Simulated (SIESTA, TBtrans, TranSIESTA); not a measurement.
# Green-function transport: Si chain with one Au atom in line

How does Si chain with one Au atom in line carry current as the voltage rises? The current runs along the third cell vector; the first and last atoms are layers of the leads.

Calculated with SIESTA 5.4.2, TranSIESTA 5.4.2 and TBtrans 5.4.2; PBEsol, numerical atomic orbitals (DZP), PseudoDojo norm-conserving files converted to PSML; Green functions with half-infinite leads, in the first sound run; inputs show where later runs differ.

This is a report of a sequence of runs, with most program output left out.

**1. Starting point**

The cell holds 13 atoms: 12 Si and 1 Au. Its edges and angles: a = 9.000 Å, b = 9.000 Å, c = 28.885 Å, α = 90.0°, β = 90.0°, γ = 90.0°. Regions: left electrode layer, 4 atoms (4 Si); scattering region, 5 atoms (4 Si and 1 Au); right electrode layer, 4 atoms (4 Si). Vacuum lies along a and b. The structure's axis is c.

Coordinates:

```xyz
13
Lattice="9.0000 0.0000 0.0000 0.0000 9.0000 0.0000 0.0000 0.0000 28.8848" Properties=species:S:1:pos:R:3
Si    4.5000    4.5000    1.1000
Si    4.5000    4.5000    3.3000
Si    4.5000    4.5000    5.5000
Si    4.5000    4.5000    7.7000
Si    4.5000    4.5000    9.9000
Si    4.5000    4.5000   12.1000
Au    4.5000    4.5000   14.4424
Si    4.5000    4.5000   16.7848
Si    4.5000    4.5000   18.9848
Si    4.5000    4.5000   21.1848
Si    4.5000    4.5000   23.3848
Si    4.5000    4.5000   25.5848
Si    4.5000    4.5000   27.7848
```

**2. The electrode**

First the electrode alone: a periodic run of one principal layer, saved for the self-energies. Its Fermi level is the reference for all that follows.

Input file ELEC.fdf:

```
SystemLabel ELEC
NumberOfAtoms 4
NumberOfSpecies 2
%block ChemicalSpeciesLabel
  1 14 Si
  2 79 Au
%endblock ChemicalSpeciesLabel
LatticeConstant 1.0 Ang
%block LatticeVectors
  9.000000 0.000000 0.000000
  0.000000 9.000000 0.000000
  0.000000 0.000000 8.800000
%endblock LatticeVectors
AtomicCoordinatesFormat Ang
%block AtomicCoordinatesAndAtomicSpecies
  4.500000 4.500000 1.100000 1
  4.500000 4.500000 3.300000 1
  4.500000 4.500000 5.500000 1
  4.500000 4.500000 7.700000 1
%endblock AtomicCoordinatesAndAtomicSpecies
XC.Functional GGA
XC.Authors PBEsol
PAO.BasisSize DZP
PAO.EnergyShift 0.01 Ry
PAO.SplitNorm 0.15
Mesh.Cutoff 300 Ry
ElectronicTemperature 300 K
Spin non-polarized
MaxSCFIterations 200
SCF.MustConverge true
SCF.DM.Tolerance 0.0001
SCF.H.Tolerance 0.001 eV
SCF.Mixer.Method Pulay
SCF.Mixer.Weight 0.1
SCF.Mixer.History 10
WriteMullikenPop 1
%block kgrid.MonkhorstPack
  1 0 0 0.0
  0 1 0 0.0
  0 0 36 0.0
%endblock kgrid.MonkhorstPack
Diag.ParallelOverK true
TS.HS.Save true
TS.DE.Save true
```

Launch:

```console
$ OMP_NUM_THREADS=1 mpirun -n 2 siesta ELEC.fdf > main.lead.out
```

Elapsed: 9.9 s, on 2 MPI ranks of Arm Neoverse N1, shared host; peak memory 0.44 GiB.

This step gave:

```
free energy                                    : -450.3110 eV
Fermi energy                                   : -4.730 eV
orbitals                                       : 52
largest coupling past the next principal layer : 0 eV
```

SIESTA lists orbital radii in bohr. The longest on the lead's atoms, 6.82 bohr, is 3.61 Å, so two such orbitals overlap up to 7.21 Å; the nearest atoms of layers two apart are 11.00 Å apart. The projectors of the pseudopotentials let the Hamiltonian reach a little farther than the overlap.

The open system couples each principal layer to its neighbours alone. The stored Hamiltonian has no element past the next layer.

**3. Self-consistent junction, 0 V, case first run**

This step: PBEsol, numerical atomic orbitals (DZP), PseudoDojo norm-conserving files converted to PSML; open system by non-equilibrium Green functions (TranSIESTA 5.4.2).

Now the junction itself. A periodic cycle gives a start, then the density is found from Green functions with open boundaries, summed on a complex contour that starts below the deepest valence shell.

Input file DEV.fdf:

```
SystemLabel DEV
NumberOfAtoms 13
NumberOfSpecies 2
%block ChemicalSpeciesLabel
  1 14 Si
  2 79 Au
%endblock ChemicalSpeciesLabel
LatticeConstant 1.0 Ang
%block LatticeVectors
  9.000000 0.000000 0.000000
  0.000000 9.000000 0.000000
  0.000000 0.000000 28.884800
%endblock LatticeVectors
AtomicCoordinatesFormat Ang
%block AtomicCoordinatesAndAtomicSpecies
  4.500000 4.500000 1.100000 1
  4.500000 4.500000 3.300000 1
  4.500000 4.500000 5.500000 1
  4.500000 4.500000 7.700000 1
  4.500000 4.500000 9.900000 1
  4.500000 4.500000 12.100000 1
  4.500000 4.500000 14.442400 2
  4.500000 4.500000 16.784800 1
  4.500000 4.500000 18.984800 1
  4.500000 4.500000 21.184800 1
  4.500000 4.500000 23.384800 1
  4.500000 4.500000 25.584800 1
  4.500000 4.500000 27.784800 1
%endblock AtomicCoordinatesAndAtomicSpecies
XC.Functional GGA
XC.Authors PBEsol
PAO.BasisSize DZP
PAO.EnergyShift 0.01 Ry
PAO.SplitNorm 0.15
Mesh.Cutoff 300 Ry
ElectronicTemperature 300 K
Spin non-polarized
MaxSCFIterations 200
SCF.MustConverge true
SCF.DM.Tolerance 0.002
SCF.H.Tolerance 0.03 eV
TS.SCF.DM.Tolerance 0.0001
TS.SCF.H.Tolerance 2.205e-04 Ry
SCF.Mixer.Method Pulay
SCF.Mixer.Weight 0.1
SCF.Mixer.History 10
WriteMullikenPop 1
%block kgrid.MonkhorstPack
  1 0 0 0.0
  0 1 0 0.0
  0 0 6 0.0
%endblock kgrid.MonkhorstPack
%block TS.Elecs
  Left
  Right
%endblock TS.Elecs
%block TS.Elec.Left
  HS ELEC.TSHS
  DM-init bulk
  chemical-potential Left
  semi-inf-direction -A3
  electrode-position 1
  bulk true
  Eta 0.0001 eV
  Out-of-core true
  tbt.Out-of-core false
%endblock TS.Elec.Left
%block TS.Elec.Right
  HS ELEC.TSHS
  DM-init bulk
  chemical-potential Right
  semi-inf-direction +A3
  electrode-position end -1
  bulk true
  Eta 0.0001 eV
  Out-of-core true
  tbt.Out-of-core false
%endblock TS.Elec.Right
%block TS.ChemPots
  Left
  Right
%endblock TS.ChemPots
%block TS.ChemPot.Left
  mu V/2
  contour.eq
    begin
      C-Left
      T-Left
    end
%endblock TS.ChemPot.Left
%block TS.Contour.C-Left
  part circle
  from -130.0 eV + V/2 to -10 kT + V/2
  points 40
  method g-legendre
%endblock TS.Contour.C-Left
%block TS.Contour.T-Left
  part tail
  from prev to inf
  points 10
  method g-fermi
%endblock TS.Contour.T-Left
%block TS.ChemPot.Right
  mu -V/2
  contour.eq
    begin
      C-Right
      T-Right
    end
%endblock TS.ChemPot.Right
%block TS.Contour.C-Right
  part circle
  from -130.0 eV - V/2 to -10 kT - V/2
  points 40
  method g-legendre
%endblock TS.Contour.C-Right
%block TS.Contour.T-Right
  part tail
  from prev to inf
  points 10
  method g-fermi
%endblock TS.Contour.T-Right
TS.Elecs.Neglect.Principal true
TS.Contours.Eq.Pole 2.5 eV
%block TS.Contours.nEq
  neq
%endblock TS.Contours.nEq
%block TS.Contour.nEq.neq
  part line
  from -|V|/2 - 5 kT to |V|/2 + 5 kT
  delta 0.02 eV
  method mid-rule
%endblock TS.Contour.nEq.neq
SaveElectrostaticPotential true
DM.UseSaveDM true
SolutionMethod transiesta
TS.Voltage 0 eV
TS.SCF.dQ.Converge false
TS.Contours.nEq.Eta 0.005 eV
```

Launch:

```console
$ OMP_NUM_THREADS=1 mpirun -n 2 siesta DEV.fdf > main.scf0.out
```

It took 77 s on 2 MPI ranks; peak memory 0.79 GiB.

This step gave:

```yaml
orbitals: 175
excess_charge_of_the_open_region: -0.0087 e
```

The open region is not held to a fixed charge; it ends 0.0087 electron under neutrality, which is small.

**4. Transmission at zero bias, case first run**

This step: PBEsol, numerical atomic orbitals (DZP), PseudoDojo norm-conserving files converted to PSML; open system by non-equilibrium Green functions (TBtrans 5.4.2).

T(E) comes from the Green function of the saved Hamiltonian with both leads attached, energy by energy.

Input file TBT.fdf:

```
TS.Voltage 0 eV
%block TBT.k
  1 0 0 0.0
  0 1 0 0.0
  0 0 1 0.0
%endblock TBT.k
%block TBT.Contour.line
  from -2.0125 eV to 2.0125 eV
  delta 0.025 eV
  method mid-rule
%endblock TBT.Contour.line
TBT.T.Bulk true
TBT.DOS.Gf true
TBT.T.Eig 3
TBT.Elecs.Eta 0.0001 eV
TBT.DOS.A true
TBT.Current.Orb true
%include DEV.fdf
```

Launch:

```console
$ OMP_NUM_THREADS=1 mpirun -n 2 tbtrans TBT.fdf > main.tbt0.out
```

The job ended after 3 s (2 MPI ranks; peak memory 0.18 GiB).

This step gave:

```yaml
transmission_at_the_fermi_level: 1.283
open_channels_of_the_lead: 2.999
conductance: 1.282 G₀
thermopower: -2.908 μV/K
```

One spin; set to 0 where a lead has no channel. Table of transmission by energy, zero at the Fermi level:

```tsv
energy (eV)	transmission
-2.000	0
-1.900	0
-1.800	0
-1.700	0
-1.600	0
-1.500	0
-1.400	0
-1.300	0.0218
-1.200	0.0960
-1.100	0.181
-1.000	0.273
-0.900	0.389
-0.800	0.535
-0.700	0.673
-0.600	0.798
-0.500	0.909
-0.400	1.01
-0.300	1.09
-0.200	1.17
-0.100	1.23
0.000	1.28
0.100	1.33
0.200	1.37
0.300	1.41
0.400	1.44
0.500	1.47
0.600	1.50
0.700	1.52
0.800	1.55
0.900	1.57
1.000	1.60
1.100	1.62
1.200	1.64
1.300	1.66
1.400	1.69
1.500	1.71
1.600	1.73
1.700	1.76
1.800	1.78
1.900	1.81
2.000	1.83
```

Mulliken DOS an atom, one spin over height of the atomic layer and energy from the Fermi level.

log10 of the mean of each cell in states/eV. Values, 12 rows by 5 columns:
```
-0.5 -0.5 -0.8 -0.5 -0.5
-0.6 -0.4 -0.8 -0.4 -0.6
-0.7 -0.4 -0.8 -0.4 -0.7
-0.7 -0.4 -0.8 -0.4 -0.7
-0.7 -0.3 -0.8 -0.3 -0.7
-0.6 -0.3 -0.8 -0.3 -0.6
-0.4 -0.2 -0.8 -0.2 -0.4
-0.2 -0.2 -0.9 -0.2 -0.2
-0.1 -0.2 -1.0 -0.2 -0.1
-0.2 -0.5 -1.4 -0.5 -0.2
-3.9 -4.4 -4.9 -4.4 -3.9
-4.4 -5.1 -4.9 -5.1 -4.4
```
Columns: height of the atomic layer (Å) from 9.9 to 19.0; rows upwards: energy from the Fermi level (eV) from -2 to 2.

One spin. The open channels of the lead by energy, zero at the Fermi level:

```tsv
energy (eV)	open channels of the lead
-1.400	1.2e-7
-1.300	2.00
-1.200	2.00
-1.100	2.00
-1.000	2.00
-0.900	3.00
-0.800	3.00
-0.700	3.00
-0.600	3.00
-0.500	3.00
-0.400	3.00
-0.300	3.00
-0.200	3.00
-0.100	3.00
0.000	3.00
0.100	3.00
0.200	3.00
0.300	3.00
0.400	3.00
0.500	3.00
0.600	3.00
0.700	3.00
0.800	3.00
0.900	3.00
1.000	3.00
1.100	3.00
1.200	3.00
1.300	3.00
1.400	3.00
1.500	3.00
1.600	3.00
1.700	3.00
1.800	3.00
1.900	3.00
2.000	3.00
```

One spin; device region. Density of states, device against energy, zero at the Fermi level; read off at these points:

```tsv
energy (eV)	density of states, device (states/eV)
-1.50	2.0e-4
-1.40	4.3e-4
-1.30	1.20
-1.20	2.22
-1.10	2.67
-1.00	2.87
-0.90	3.00
-0.85	3.02
-0.80	3.01
-0.70	2.93
-0.60	2.80
-0.50	2.64
-0.40	2.48
-0.30	2.33
-0.20	2.18
-0.10	2.05
0.00	1.93
0.10	1.82
0.20	1.73
0.30	1.65
0.40	1.59
0.50	1.53
0.60	1.48
0.70	1.45
0.80	1.42
0.90	1.40
1.00	1.38
1.10	1.37
1.20	1.37
1.30	1.37
1.40	1.37
1.50	1.37
1.60	1.37
1.70	1.38
1.80	1.39
1.90	1.39
2.00	1.40
```

The eigenchannel transmission by energy, zero at the Fermi level:

```tsv
energy (eV)	channel 1	channel 2	channel 3
-1.400	6.4e-10	6.4e-10	5.7e-10
-1.300	0.0109	0.0109	7.9e-10
-1.200	0.0480	0.0480	1.3e-9
-1.100	0.0906	0.0906	2.6e-9
-1.000	0.136	0.136	1.1e-8
-0.900	0.183	0.183	0.0230
-0.800	0.227	0.227	0.0804
-0.700	0.268	0.268	0.136
-0.600	0.304	0.304	0.190
-0.500	0.334	0.334	0.241
-0.400	0.358	0.358	0.290
-0.300	0.378	0.378	0.337
-0.200	0.392	0.392	0.381
-0.100	0.422	0.403	0.403
0.000	0.461	0.411	0.411
0.100	0.498	0.416	0.416
0.200	0.532	0.420	0.420
0.300	0.564	0.422	0.422
0.400	0.594	0.424	0.424
0.500	0.622	0.425	0.425
0.600	0.648	0.425	0.425
0.700	0.672	0.426	0.426
0.800	0.695	0.427	0.427
0.900	0.716	0.428	0.428
1.000	0.735	0.430	0.430
1.100	0.754	0.432	0.432
1.200	0.771	0.435	0.435
1.300	0.787	0.438	0.438
1.400	0.802	0.442	0.442
1.500	0.816	0.447	0.447
1.600	0.829	0.452	0.452
1.700	0.841	0.458	0.458
1.800	0.852	0.465	0.465
1.900	0.863	0.472	0.472
2.000	0.873	0.479	0.479
```

The conductance is 1.28 G0. The largest eigenchannels at the Fermi level pass 0.46, 0.41 and 0.41. By hand: With G0 = 2e²/h = 77.48 µS, G = 1.28 × 77.48 µS = 99.3 µS, a resistance of 10.1 kΩ. Mott's formula S = −(π²k²T/3e) d ln T/dE has the factor 7.33 µV/K × eV at 300 K; T(−0.05 eV) = 1.257 and T(+0.05 eV) = 1.308 give a slope of 0.396 per eV and S ≈ -2.90 µV/K, against -2.91 from the full integral. The shot noise follows from the channels: F = ΣT(1 − T)/ΣT = 0.733 / 1.28 = 0.57.

**5. Self-consistent junction under bias, bias 0.1 V**

This step: PBEsol, numerical atomic orbitals (DZP), PseudoDojo norm-conserving files converted to PSML; open system by non-equilibrium Green functions (TranSIESTA 5.4.2).

The lower lead's level is set to +0.05 eV and the upper one's to -0.05 eV. The run starts from the density of the voltage before, since a large jump in bias often fails to converge.

Edit DEV.fdf of step 3 so:

```diff
@@ -37,3 +37,3 @@
 Spin non-polarized
-MaxSCFIterations 200
+MaxSCFIterations 120
 SCF.MustConverge true
@@ -42,6 +42,6 @@
 TS.SCF.DM.Tolerance 0.0001
-TS.SCF.H.Tolerance 2.205e-04 Ry
+TS.SCF.H.Tolerance 3.675e-04 Ry
 SCF.Mixer.Method Pulay
 SCF.Mixer.Weight 0.1
-SCF.Mixer.History 10
+SCF.Mixer.History 4
 WriteMullikenPop 1
@@ -136,3 +136,3 @@
 SolutionMethod transiesta
-TS.Voltage 0 eV
+TS.Voltage 0.1 eV
 TS.SCF.dQ.Converge false
```

Launch:

```console
$ OMP_NUM_THREADS=1 mpirun -n 2 siesta DEV.fdf > main.scf0.1.out
```

Run time: 35 s. Hardware: 2 MPI ranks; peak memory 0.79 GiB.

Numbers from this step:

* excess charge of the open region: -0.00875 e

Electrostatic, mean over the points within 1.5 Å of the atoms' projections. Table of potential energy less that at 0 V, bias 0.1 V by z:

```tsv
z (Å)	potential energy less that at 0 V, bias 0.1 V (eV)
0	0.0500
1	0.0484
2	0.0468
3	0.0452
4	0.0439
5	0.0430
6	0.0432
7	0.0463
8	0.0499
9	0.0347
10	0.0226
11	0.0356
12	0.0389
13	0.0200
14	0.00487
15	-0.00759
16	-0.0232
17	-0.0413
18	-0.0343
19	-0.0236
20	-0.0376
21	-0.0502
22	-0.0460
23	-0.0434
24	-0.0434
25	-0.0444
26	-0.0458
27	-0.0473
28	-0.0489
```

The open region is not held to a fixed charge; it ends 0.0088 electron under neutrality, which is small. Over a third of the bias falls in the electrode layers or within 2 Å of them; a longer scattering region was not tried.

**6. Transmission and current under bias, bias 0.1 V**

This step: PBEsol, numerical atomic orbitals (DZP), PseudoDojo norm-conserving files converted to PSML; open system by non-equilibrium Green functions (TBtrans 5.4.2).

The transmission is formed anew from the Hamiltonian under bias, and the current is its integral weighted by the difference of the leads' Fermi functions.

Edit TBT.fdf of step 4 so:

```diff
@@ -1,2 +1,2 @@
-TS.Voltage 0 eV
+TS.Voltage 0.1 eV
 %block TBT.k
```

Launch:

```console
$ OMP_NUM_THREADS=1 mpirun -n 2 tbtrans TBT.fdf > main.tbt0.1.out
```

Elapsed: 3 s, on 2 MPI ranks; peak memory 0.19 GiB.

Numbers from this step:

* transmission at the Fermi level: 1.282
* current: 9.92e-6 A, both spins

One spin; bias 0.1 V; set to 0 where a lead has no channel. Transmission against energy, zero at the mean Fermi level:

```tsv
energy (eV)	transmission
-2.000	0
-1.900	0
-1.800	0
-1.700	0
-1.600	0
-1.500	0
-1.400	0
-1.300	0
-1.200	0.0917
-1.100	0.181
-1.000	0.274
-0.900	0.367
-0.800	0.532
-0.700	0.671
-0.600	0.797
-0.500	0.908
-0.400	1.01
-0.300	1.09
-0.200	1.16
-0.100	1.23
0.000	1.28
0.100	1.33
0.200	1.37
0.300	1.41
0.400	1.44
0.500	1.47
0.600	1.50
0.700	1.52
0.800	1.55
0.900	1.57
1.000	1.60
1.100	1.62
1.200	1.64
1.300	1.66
1.400	1.69
1.500	1.71
1.600	1.73
1.700	1.76
1.800	1.78
1.900	1.81
2.000	1.83
```

The current is 9.92 μA for both spins, so I/V is 1.28 G0. TBtrans prints one spin, half of that. By hand: Landauer's sum over the window from -0.05 to 0.05 eV: T at five even points is 1.26, 1.27, 1.28, 1.29, 1.31, Simpson's rule gives a mean of 1.28, and I ≈ 77.48 µS × 1.28 × 0.1 V = 9.93 μA, with sharp Fermi edges.

**7. The open system under bias, bias 0.2 V**

This step: PBEsol, numerical atomic orbitals (DZP), PseudoDojo norm-conserving files converted to PSML; open system by non-equilibrium Green functions (TranSIESTA 5.4.2).

The bias moves on to 0.2 V from the last converged density.

Edit DEV.fdf of step 5 so:

```diff
@@ -136,3 +136,3 @@
 SolutionMethod transiesta
-TS.Voltage 0.1 eV
+TS.Voltage 0.2 eV
 TS.SCF.dQ.Converge false
```

Launch:

```console
$ OMP_NUM_THREADS=1 mpirun -n 2 siesta DEV.fdf > main.scf0.2.out
```

The job ended after 35 s (2 MPI ranks; peak memory 0.77 GiB).

Electrostatic, mean over the points within 1.5 Å of the atoms' projections. Potential energy less that at 0 V, bias 0.2 V against z:

z (Å), potential energy less that at 0 V, bias 0.2 V (eV) and a bar from the least value:
```
        0      0.100 ##############################
        1      0.097 ##############################
        2      0.094 #############################
        3      0.091 #############################
        4      0.088 ############################
        5      0.086 ############################
        6      0.086 ############################
        7      0.092 #############################
        8      0.099 ##############################
        9      0.069 #########################
       10      0.045 ######################
       11      0.071 ##########################
       12      0.077 ###########################
       13      0.040 #####################
       14      0.009 ################
       15     -0.016 #############
       16     -0.048 ########
       17     -0.083 ###
       18     -0.069 #####
       19     -0.049 ########
       20     -0.076 ####
       21     -0.100 
       22     -0.092 #
       23     -0.087 ##
       24     -0.087 ##
       25     -0.089 ##
       26     -0.092 #
       27     -0.095 #
       28     -0.098
```

The open region is not held to a fixed charge; it ends 0.0089 electron under neutrality, which is small. Over a third of the bias falls in the electrode layers or within 2 Å of them; a longer scattering region was not tried.

**8. Transmission and current under bias, bias 0.2 V**

This step: PBEsol, numerical atomic orbitals (DZP), PseudoDojo norm-conserving files converted to PSML; open system by non-equilibrium Green functions (TBtrans 5.4.2).

Edit TBT.fdf of step 6 so:

```diff
@@ -1,2 +1,2 @@
-TS.Voltage 0.1 eV
+TS.Voltage 0.2 eV
 %block TBT.k
```

Launch:

```console
$ OMP_NUM_THREADS=1 mpirun -n 2 tbtrans TBT.fdf > main.tbt0.2.out
```

The job ended after 3 s (2 MPI ranks; peak memory 0.19 GiB).

One spin; bias 0.2 V; set to 0 where a lead has no channel. Table of transmission by energy, zero at the mean Fermi level:

energy (eV), transmission and a bar:
```
   -2.000       0.00 
   -1.900       0.00 
   -1.800       0.00 
   -1.700       0.00 
   -1.600       0.00 
   -1.500       0.00 
   -1.400       0.00 
   -1.300       0.00 
   -1.200       0.07 #
   -1.100       0.18 ###
   -1.000       0.28 #####
   -0.900       0.37 ######
   -0.800       0.52 ########
   -0.700       0.67 ###########
   -0.600       0.79 #############
   -0.500       0.91 ###############
   -0.400       1.00 ################
   -0.300       1.09 ##################
   -0.200       1.16 ###################
   -0.100       1.22 ####################
    0.000       1.28 #####################
    0.100       1.33 ######################
    0.200       1.37 ######################
    0.300       1.41 #######################
    0.400       1.44 ########################
    0.500       1.47 ########################
    0.600       1.50 #########################
    0.700       1.52 #########################
    0.800       1.55 #########################
    0.900       1.57 ##########################
    1.000       1.60 ##########################
    1.100       1.62 ##########################
    1.200       1.64 ###########################
    1.300       1.67 ###########################
    1.400       1.69 ############################
    1.500       1.71 ############################
    1.600       1.74 ############################
    1.700       1.76 #############################
    1.800       1.78 #############################
    1.900       1.81 ##############################
    2.000       1.83 ##############################
```

The current is 19.8 μA for both spins, so I/V is 1.28 G0. TBtrans prints one spin, half of that.

(Part 1 of 2 ends here.)

[Logs are printed without paths, hosts, clocks, repeated set-up lines and the standing remarks that a program may print on its own settings, such as how far it seeks lower states.]

[Hosts, paths, dates, database ids (printed as entryN), source tags and the programs' standing remarks are cut or masked in the printed files.]
